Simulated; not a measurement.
# Calculated records

```xyz
27
Lattice="2.689 0.000 0.000 0.000 2.689 0.000 0.000 0.000 69.637" Properties=species:S:1:pos:R:3 subject="Rh(100) / 5.0 Å / 1 layer Ir(100) / 5.0 Å / Rh(100): current against voltage" method="plane-wave DFT, PBE, PAW files; density and current solved under bias between two reservoirs (Landauer), atoms on ideal sites; PAW set soft_1" program="unnamed code" settings_of_one_run="cutoff 420 eV, 7×7×1 k-mesh, Fermi-Dirac occupations, smearing width 0.1 eV, lead face Rh(100), film Ir(100), film layers 1, gap left 5 Å, gap right 5 Å, PAW set soft 1" cost="2 runs, 19 min in all on 4 threads of AMD EPYC 9R14 (Zen 4), shared host (the runs of this entry)" notes="The program’s warnings: xc potential rough in thin density. On every other k-point the current without the probe differs by up to 59 % (at 0.5 V), so these currents give the order of magnitude alone. Spin-orbit coupling is left out, which matters for Ir." conductance_at_0_v_with_the_probe="2.8e13 S/m²" current_density_at_0p5_v_with_the_probe="1.03e13 A/m²" voltage_drop_at_0p5_v_with_the_probe="0.497 V"
Rh    0.000    0.000    7.000
Rh    1.345    1.345    8.902
Rh    0.000    0.000   10.803
Rh    1.345    1.345   12.705
Rh    0.000    0.000   14.606
Rh    1.345    1.345   16.508
Rh    0.000    0.000   18.409
Rh    1.345    1.345   20.311
Rh    0.000    0.000   22.212
Rh    1.345    1.345   24.114
Rh    0.000    0.000   26.015
Rh    1.345    1.345   27.917
Rh    0.000    0.000   29.819
Ir    1.345    1.345   34.819
Rh    0.000    0.000   39.819
Rh    1.345    1.345   41.720
Rh    0.000    0.000   43.622
Rh    1.345    1.345   45.523
Rh    0.000    0.000   47.425
Rh    1.345    1.345   49.326
Rh    0.000    0.000   51.228
Rh    1.345    1.345   53.129
Rh    0.000    0.000   55.031
Rh    1.345    1.345   56.933
Rh    0.000    0.000   58.834
Rh    1.345    1.345   60.736
Rh    0.000    0.000   62.637
```

[Logs are printed without paths, hosts, clocks, repeated set-up lines and the standing remarks that a program may print on its own settings, such as how far it seeks lower states.]

[Hosts, paths, dates, database ids (printed as entryN), source tags and the programs' standing remarks are cut or masked in the printed files.]
